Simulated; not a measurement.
**Hf2CS2 MXene monolayer in a perpendicular field**

What dipole does a perpendicular field induce in the Hf2CS2 MXene monolayer? A positive field points along +c.

Program: an electronic-structure code. Level of theory: plane-wave DFT, PBE-D3(BJ), built-in PAW, in the first sound run; inputs show where later runs differ. Results are calculated unless marked as measured.

This is a report of a sequence of runs, with most program output left out.

### 1. Set-up

The cell holds 5 atoms: 2 S, 2 Hf and 1 C. Cell: a = 3.289 Å, b = 3.289 Å, c = 43.420 Å, α = 90.0°, β = 90.0°, γ = 120.0°. Vacuum lies along c.

### 2. Relaxation

The starting cell is a guess, so the in-plane lattice and the atoms are relaxed first, with the slab cut off from its images along the normal.

input.yaml reads:

```yaml
crystal:
  lattice:
    - [3.289, 0.0, 0.0]
    - [-1.6445, 2.848357553, 0.0]
    - [0.0, 0.0, 43.4202985289]
  atoms:
    - { symbol: S, position: [0.3333333333, 0.6666666667, 0.428371076] }
    - { symbol: Hf, position: [0.6666666667, 0.3333333333, 0.4701118643] }
    - { symbol: C, position: [0.0, 0.0, 0.5] }
    - { symbol: Hf, position: [0.3333333333, 0.6666666667, 0.5298881357] }
    - { symbol: S, position: [0.6666666667, 0.3333333333, 0.571628924] }
  periodic: [true, true, false]
kpoints:
  mp_grid: { grid: [12, 12, 1] }
hamiltonian:
  xc: pbe
  dispersion: d3bj
scf:
  occupations: { method: fermi_dirac, width: 0.05 }
  convergence: { dr2_threshold: 1.0e-09 }
relax:
  f_tol: 0.004
  max_steps: 90
  cell: {}
output:
  write_potential: true
  write_density: true
  volumetric_format: npy
```

Started as:

```bash
dft run input.yaml --threads 4 --pin off --max-ram 6144MiB --backend cpu --events-out ev --progress --plain --runs-dir out
```

The job ended after 39 s (4 threads of Intel Xeon Platinum 8488C (Sapphire Rapids), shared host; peak memory 1.1 GiB).

The steps of the relaxation:

| step | energy less that of the first step (eV) | largest force component (eV/Å) | volume (Å³) |
| --- | --- | --- | --- |
| 1 | 0.0000 | 1.9453 | 406.77 |
| 2 | -0.4579 | 0.9512 | 416.74 |
| 3 | -0.2708 | 1.9610 | 455.30 |
| 4 | -0.5734 | 0.1151 | 436.45 |
| 5 | -0.5739 | 0.0227 | 437.04 |
| 6 | -0.5739 | 0.0002 | 437.02 |
| 7* | -0.5785 | 0.0011 | 437.02 |
| 8 | -0.5785 | 0.0001 | 437.19 |
| 9* | -0.5785 | 0.0001 | 437.19 |

Relaxation steps marked * repeat the geometry before them on a plane-wave basis chosen anew for their cell, so energy and pressure can jump there. Relaxation step 3 was tried and not accepted.

Forces are held to the 12 operations that the run works with; a distortion that breaks them can't arise in this run.

| cell as run | before | after | change |
| --- | --- | --- | --- |
| a (Å) | 3.289 | 3.410 | +3.7 % |
| b (Å) | 3.289 | 3.410 | +3.7 % |

The atoms that moved most (Å, along periodic axes as changes of fractional coordinates times the final cell, across vacuum about the mean position):

```csv
atom,dx,dy,dz,length
S1,0.000,0.000,0.233,0.233
S5,0.000,0.000,-0.233,0.233
Hf4,0.000,0.000,0.020,0.020
Hf2,0.000,0.000,-0.020,0.020
```

Final coordinates:

```xyz
5
Lattice="3.4098 0.0000 0.0000 -1.7049 2.9529 0.0000 0.0000 0.0000 43.4203" Properties=species:S:1:pos:R:3
S     0.0000    1.9686   18.8325
Hf    1.7049    0.9843   20.3926
C     0.0000    0.0000   21.7101
Hf    0.0000    1.9686   23.0277
S     1.7049    0.9843   24.5878
```

Numbers from this step:

- energy at zero smearing: -33505.2672 eV

The lattice constant a goes from 3.289 to 3.410 Å.

### 3. Single point, field 0

A sawtooth potential applies the field, turning back in the middle of the vacuum. With the dipole correction the typed value is the field outside the slab. The induced dipole is small, so the SCF threshold is tight.

The cell differs from the one that the last finished run ended in (c 43.420 → 23.755 Å).

input.yaml reads:

```yaml
crystal:
  lattice:
    - [3.4097657361, 0.0, 0.0]
    - [-1.7048828681, 2.9529437484, 0.0]
    - [0.0, 0.0, 23.7552391601]
  atoms:
    - { symbol: S, position: [0.3333333333, 0.6666666667, 0.3788637925] }
    - { symbol: Hf, position: [0.6666666667, 0.3333333333, 0.44453726] }
    - { symbol: C, position: [0.0, 0.0, 0.5] }
    - { symbol: Hf, position: [0.3333333333, 0.6666666667, 0.55546274] }
    - { symbol: S, position: [0.6666666667, 0.3333333333, 0.6211362075] }
kpoints:
  mp_grid: { grid: [18, 18, 1] }
  band_path:
    path: [[0, 0, 0], [0.5, 0, 0], [0.33333333, 0.33333333, 0], [0, 0, 0]]
    npoints: 16
hamiltonian:
  xc: pbe
  dispersion: d3bj
scf:
  occupations: { method: fermi_dirac, width: 0.05 }
  convergence: { dr2_threshold: 1.0e-10 }
efield:
  axis: 3
  dipole_correction: true
  ramp_position: 0.97
  ramp_width: 0.06
  amplitude: 0
output:
  dos: { projected: true, e_range: [-6, 5] }
  bader: true
  write_potential: true
  write_density: true
  volumetric_format: npy
  elf: true
```

Elapsed: 21 s, on 4 threads; peak memory 0.84 GiB.

Numbers from this step:

* energy at zero smearing: -33505.2648 eV
* work function, upper face: 6.135 eV
* dipole along the normal: 1.06e-7 e·Å

Running mean over a fixed 2.5 Å (it still follows the layers) of the planar mean; the ramp of the sawtooth is left out. Table of electron's electrostatic potential energy less the Fermi level by z:

| z (Å) | electron's electrostatic potential energy less the Fermi level (eV) |
| --- | --- |
| 3.0 | 6.14 |
| 3.5 | 6.14 |
| 4.0 | 6.14 |
| 4.5 | 6.14 |
| 5.0 | 6.13 |
| 5.5 | 6.13 |
| 6.0 | 6.11 |
| 6.5 | 6.03 |
| 7.0 | 5.60 |
| 7.5 | 4.01 |
| 8.0 | 1.67 |
| 8.5 | -0.694 |
| 9.0 | -3.44 |
| 9.5 | -6.49 |
| 10.0 | -7.95 |
| 10.5 | -8.08 |
| 11.0 | -8.28 |
| 11.5 | -8.11 |
| 12.0 | -8.04 |
| 12.5 | -8.23 |
| 13.0 | -8.19 |
| 13.5 | -8.03 |
| 14.0 | -7.51 |
| 14.5 | -5.05 |
| 15.0 | -1.97 |
| 15.5 | 0.437 |
| 16.0 | 2.85 |
| 16.5 | 4.96 |
| 17.0 | 5.89 |
| 17.5 | 6.09 |
| 18.0 | 6.13 |
| 18.5 | 6.13 |
| 19.0 | 6.13 |
| 19.5 | 6.14 |
| 20.0 | 6.14 |
| 20.5 | 6.14 |

The density of states has structure finer than the step of the table below, so its rows give means over 0.25 eV, whole bins alone (the curve runs from -6 to 1.99 eV). Peaks (eV: height): -4.070: 8.24, -3.440: 9.38, -2.720: 15.9, -2.610: 14.6, -2.500: 10.0, -2.000: 7.15, -1.840: 7.21.

The density of states by energy, zero at the Fermi level; means over each step:

```
energy (eV)  density of states (states/eV a cell)
      -5.75                                     0
      -5.50                                 0.479
      -5.25                                 0.923
      -5.00                                  1.28
      -4.75                                  1.55
      -4.50                                  1.91
      -4.25                                  2.83
      -4.00                                  3.27
      -3.75                                  3.26
      -3.50                                  4.47
      -3.25                                  3.91
      -3.00                                  2.56
      -2.75                                  6.45
      -2.50                                  8.46
      -2.25                                  5.09
      -2.00                                  4.55
      -1.75                                  4.76
      -1.50                                  4.40
      -1.25                                  4.22
      -1.00                                  2.97
      -0.75                                  2.19
      -0.50                                  1.61
      -0.25                                 0.672
       0.00                                 0.888
       0.25                                 0.912
       0.50                                 0.832
       0.75                                 0.898
       1.00                                 0.995
       1.25                                  1.14
       1.50                                  1.46
       1.75                                  1.05
```

Projected DOS per atom over height of the atomic layer and energy from the Fermi level. Layers: S Hf C Hf S from below.

Ten even steps from '_' (0.00 states/eV) to '@' (2.11 states/eV), each cell a mean:
```
__..__..__
__::__::__
__..__..__
__..__..__
__..__..__
__________
..__..__..
::__::__::
++..--..++
**::::::**
**::--::**
++--==--++
%%##@@##%%
--::--::--
**::::::**
--::--::--
==::::::==
..::::::..
....::....
__......__
__________
__________
```
Columns: height of the atomic layer (Å) from 9 to 14.8 (not evenly spaced); rows upwards: energy from the Fermi level (eV) from -5.96 to 1.96.

Electronic bands along the path, in eV, zero at the Fermi level:

```
  point  band 31  band 32  band 33  band 34  band 35  band 36  band 37  band 38
      Γ    -1.24    -0.62     0.48     0.48     1.62     1.62     1.88     3.45
halfway    -1.84    -1.44    -0.78    -0.65     0.48     3.04     3.17     3.20
      M    -2.63    -1.61    -1.19    -0.62    -0.24     2.77     4.74     5.01
halfway    -2.60    -2.17    -2.06    -1.43     1.13     3.61     3.99     4.22
      K    -2.46    -2.18    -2.13    -2.13     2.93     2.93     2.97     4.72
halfway    -1.88    -1.76    -1.46    -1.01     1.65     1.77     3.76     4.17
      Γ    -1.24    -0.62     0.48     0.48     1.62     1.62     1.88     3.45
```

Valence density in the ca plane at fractional y = 0.333, with atoms of Hf and S within 0.2 Å of it. It is the smooth field of the valence electrons, not physical close to the nuclei.

Values in e/Å³, 5 rows by 16 columns, each cell a mean:
```
 0  0  0  0  0  0  1  5  1  0  0  1  0  0  0  0
 0  0  0  0  0  0  2 22  2  0  0  1  1  0  0  0
 0  0  0  0  0  0  1  6  1  0  0  1  0  0  0  0
 0  0  0  0  0  0  0  0  0  0  0  0  0  0  0  0
 0  0  0  0  0  0  0  0  0  0  0  0  0  0  0  0
```
Columns run along c (16.0 Å, from fractional 0.14 to 0.81 of the cell), rows up along a (3.4 Å). Atoms in or near the plane, at fractional coordinates: Hf at (0.44, 0.67), S at (0.62, 0.67).

ELF in the ca plane at fractional y = 0.333, with atoms of Hf and S within 0.2 Å of it. It is the smooth field of the valence electrons, not physical close to the nuclei.

Ten even steps from '0' (0.00) to '9' (0.92), each cell a mean:
```
00000000000012455323442243112589998741000000
00000000000000122148985122124786699863100000
00000000000000000169897111236861089974200000
00000000000000011158996112125873389974100000
00000000000001233236763133113788899853100000
00000000000024677521212453111368887420000000
00000000000146888862125764111123321000000000
00000000000247888863236774221111110000000000
00000000000135788741113664111146654210000000
```
Columns run along c (16.0 Å, from fractional 0.14 to 0.81 of the cell), rows up along a (3.4 Å). Atoms in or near the plane, at fractional coordinates: Hf at (0.44, 0.67), S at (0.62, 0.67).

Electrostatic potential energy in the ca plane at fractional y = 0.333, with atoms of Hf and S within 0.2 Å of it. With pseudopotentials it is smooth inside the atoms' cores, unlike the true potential.

Values in eV, 5 rows by 16 columns, each cell a mean:
```
  7   7   7   7   7   7   6   1 -21 -19   1   0 -10 -15   5   7
  7   7   7   7   7   7   6   0 -32 -30  -1   2 -22 -28   4   7
  7   7   7   7   7   7   6   1 -22 -20   1   0 -12 -16   5   7
  7   7   7   7   7   7   5   0  -1  -1   0  -8  -1   4   7   7
  7   7   7   7   7   7   5   0  -1   0  -1  -9  -1   4   7   7
```
Columns run along c (16.0 Å, from fractional 0.07 to 0.75 of the cell; values clipped at the 3rd and 97th percentile), rows up along a (3.4 Å). Atoms in or near the plane, at fractional coordinates: Hf at (0.44, 0.67), S at (0.62, 0.67).

The work function of the upper face is 6.14 eV.

### 4. Atoms held, field 0.1 V/Å

input.yaml, as its differences from that of step 3:

```diff
@@ -27,6 +27,4 @@
   ramp_width: 0.06
-  amplitude: 0
+  amplitude: 0.1
 output:
-  dos: { projected: true, e_range: [-6, 5] }
-  bader: true
   write_potential: true
@@ -34,2 +32 @@
   volumetric_format: npy
-  elf: true
```

Elapsed: 12 s, on 4 threads; peak memory 0.81 GiB.

The dipole is 0.0421 e·Å.

### 5. Single point, field -0.1 V/Å

input.yaml, as its differences from that of step 4:

```diff
@@ -27,3 +27,3 @@
   ramp_width: 0.06
-  amplitude: 0.1
+  amplitude: -0.1
 output:
```

The job ended after 12 s (4 threads; peak memory 0.8 GiB; 46 s of CPU time).

The dipole is -0.0421 e·Å.

### 6. Single point, field 0.5 V/Å

input.yaml, as its differences from that of step 5:

```diff
@@ -27,3 +27,3 @@
   ramp_width: 0.06
-  amplitude: -0.1
+  amplitude: 0.5
 output:
```

Run time: 13 s. Hardware: 4 threads; peak memory 0.81 GiB; 50 s of CPU time.

The dipole is 0.211 e·Å.

### 7. Single point, field -0.3 V/Å

input.yaml, as its differences from that of step 6:

```diff
@@ -27,4 +27,6 @@
   ramp_width: 0.06
-  amplitude: 0.5
+  amplitude: -0.3
 output:
+  dos: { projected: true, e_range: [-6, 5] }
+  bader: true
   write_potential: true
@@ -32 +34,2 @@
   volumetric_format: npy
+  elf: true
```

Run time: 22 s. Hardware: 4 threads; peak memory 0.82 GiB; 88 s of CPU time.

The dipole is -0.126 e·Å.

### 8. Response, atoms held

This step: plane-wave DFT, PBE-D3(BJ), built-in PAW; response to a field along the normal, atoms held.

The dipoles give the slope, and the difference of two potentials shows where the field is screened.

Numbers from this step:

- equivalent conductor thickness p/(ε₀AE): 7.568 Å
- distance between the outer atoms: 5.755 Å

The dipole of the cell by applied field:

```csv
applied field (V/Å),dipole of the cell (e·Å)
-0.300,-0.126
-0.100,-0.0421
0.000,0
0.100,0.0421
0.500,0.211
```

Local field over the applied field, running mean. From the potentials at -0.1 and 0.1 V/Å; running mean over 2.5 Å. The local field over applied field by z:

z (Å), local field over applied field and a bar:
```
        5      0.998 ##############################
        6      0.977 #############################
        7      0.840 #########################
        8      0.506 ###############
        9      0.173 ####
       10      0.047 
       11      0.038 
       12      0.041 
       13      0.037 
       14      0.058 #
       15      0.241 ######
       16      0.595 #################
       17      0.895 ###########################
       18      0.987 ##############################
       19      0.999 ##############################
```

The induced electron density oscillates, so the rows of the table below give means over windows of 1 Å about each position, cut where the curve ends. Its maxima inside the range that stand out by 2 % of the span (Å: e/Å³ per V/Å): 8.2: 0.00388, 11.1: 4.0e-4, 13.7: 6.8e-4. Its minima: 10.1: -6.8e-4, 12.6: -4.0e-4, 15.6: -0.00388.

Electrons, planar mean, per unit field. Induced electron density against z; means over each step:

```csv
z (Å),induced electron density (e/Å³ per V/Å)
5,1.1e-5
6,1.2e-4
7,9.9e-4
8,0.00326
9,0.00105
10,-2.6e-4
11,2.0e-4
12,-5.0e-5
13,-7.2e-5
14,9.1e-6
15,-0.00167
16,-0.00291
17,-6.1e-4
18,-6.8e-5
19,-6.1e-6
```

By hand: between -0.1 and 0.1 V/Å the dipole changes by 0.08422 e·Å, a slope of 0.4211 e·Å²/V. A perfect conductor of thickness t has p = ε₀AEt, so t = 180.95 × 0.4211 / 10.069 = 7.57 Å (e/ε₀ = 180.95 V·Å, A in Å²).

The induced dipole is that of a conductor 7.57 Å thick.

### 9. Field on, atoms free, field 0.1 V/Å

This step: plane-wave DFT, PBE-D3(BJ), built-in PAW.

Now the atoms may follow the field. A weak field makes forces of meV/Å to tens of meV/Å, so the force tolerance is set well below the usual one.

input.yaml, the sections that differ from step 7:

```yaml
kpoints:
  mp_grid: { grid: [12, 12, 1] }
efield:
  axis: 3
  dipole_correction: true
  ramp_position: 0.97
  ramp_width: 0.06
  amplitude: 0.1
relax:
  f_tol: 0.001
  max_steps: 60
output:
  write_potential: true
  write_density: true
  volumetric_format: npy
# crystal, hamiltonian, scf: as in step 7
```

Elapsed: 10 s, on 4 threads; peak memory 0.66 GiB; 39 s of CPU time.

Hardly anything moved in the relaxation; the energy changed by under 0.2 meV an atom.

Numbers from this step:

| Quantity | Value |
| --- | --- |
| energy at zero smearing | -33505.2711 eV |
| dipole along the normal | 0.04287 e·Å |

The relaxation took 4 steps and lowered the energy by 3.9e-5 eV; the largest force on the free atoms ends at 8.2e-4 eV/Å.

The dipole is 0.0429 e·Å.

### 10. Field on, atoms free, field -0.1 V/Å

The opposite sign, again from the field-free geometry; the difference of the two cancels what relaxes without a field.

input.yaml, as its differences from that of step 9:

```diff
@@ -24,3 +24,3 @@
   ramp_width: 0.06
-  amplitude: 0.1
+  amplitude: -0.1
 relax:
```

Wall time 10 s (4 threads); peak memory 0.66 GiB.

No atom moved by 0.005 Å in the relaxation.

This step gave:

- dipole along the normal: -0.04287 e·Å

The relaxation took 4 steps and lowered the energy by 3.9e-5 eV; the largest force on the free atoms ends at 8.2e-4 eV/Å.

The dipole is -0.0429 e·Å.

### 11. Response, atoms relaxed

This step: plane-wave DFT, PBE-D3(BJ), built-in PAW; response to a field along the normal, atoms relaxed.

The same analysis on the two relaxed runs holds the ionic part too; their mesh is coarser, so small differences from the held value can come from that.

Numbers from this step:

* equivalent conductor thickness p/(ε₀AE): 7.705 Å

Table of dipole of the cell by applied field:

```csv
applied field (V/Å),dipole of the cell (e·Å)
-0.1000,-0.0429
0.1000,0.0429
```

Local field over the applied field, running mean. From the potentials at -0.1 and 0.1 V/Å; running mean over 2.5 Å. Table of local field over applied field by z:

z (Å), local field over applied field and a bar from the least value:
```
      4.5      0.999 ##############################
      5.0      0.998 ##############################
      5.5      0.993 ##############################
      6.0      0.976 #############################
      6.5      0.930 ############################
      7.0      0.817 #########################
      7.5      0.677 #####################
      8.0      0.533 #################
      8.5      0.401 #############
      9.0      0.204 ########
      9.5      0.069 ####
     10.0     -0.055 #
     10.5     -0.054 #
     11.0      0.021 ###
     11.5      0.035 ###
     12.0      0.028 ###
     12.5      0.037 ###
     13.0     -0.011 ##
     13.5     -0.081 
     14.0      0.007 ##
     14.5      0.123 ######
     15.0      0.303 ###########
     15.5      0.470 ###############
     16.0      0.603 ###################
     16.5      0.743 #######################
     17.0      0.883 ###########################
     17.5      0.959 #############################
     18.0      0.986 ##############################
     18.5      0.996 ##############################
     19.0      0.999 ##############################
     19.5      1.000 ##############################
```

The induced electron density oscillates, so the rows of the table below give means over windows of 1 Å about each position, cut where the curve ends. Its maxima inside the range that stand out by 2 % of the span (Å: e/Å³ per V/Å): 8.2: 0.00569, 11.0: 0.0436, 13.5: 0.0447. Its minima: 10.2: -0.0447, 12.8: -0.0436, 15.6: -0.00569.

Electrons, planar mean, per unit field. Induced electron density against z; means over each step:

```csv
z (Å),induced electron density (e/Å³ per V/Å)
5,1.1e-5
6,1.2e-4
7,0.00109
8,0.00448
9,-1.8e-5
10,-0.0251
11,0.0252
12,-0.00374
13,-0.0143
14,0.0185
15,-0.00177
16,-0.00376
17,-6.5e-4
18,-7.0e-5
19,-6.2e-6
```

The induced dipole is that of a conductor 7.70 Å thick.

(Part 1 of 2 ends here.)

[Logs are printed without paths, hosts, clocks, repeated set-up lines and the standing remarks that a program may print on its own settings, such as how far it seeks lower states.]

[Hosts, paths, dates, database ids (printed as entryN), source tags and the programs' standing remarks are cut or masked in the printed files.]

[Maps of the electrostatic potential energy from the program leave out the sawtooth potential of an applied field or a dipole correction, so their vacuum need not be flat; planar profiles and work functions include it.]

[The density of states shown here was stored with 400 of the rows of the run's finer table, so its peaks can read low, often by over a quarter, or be missed, and its means over a window can be off by a tenth or more.]
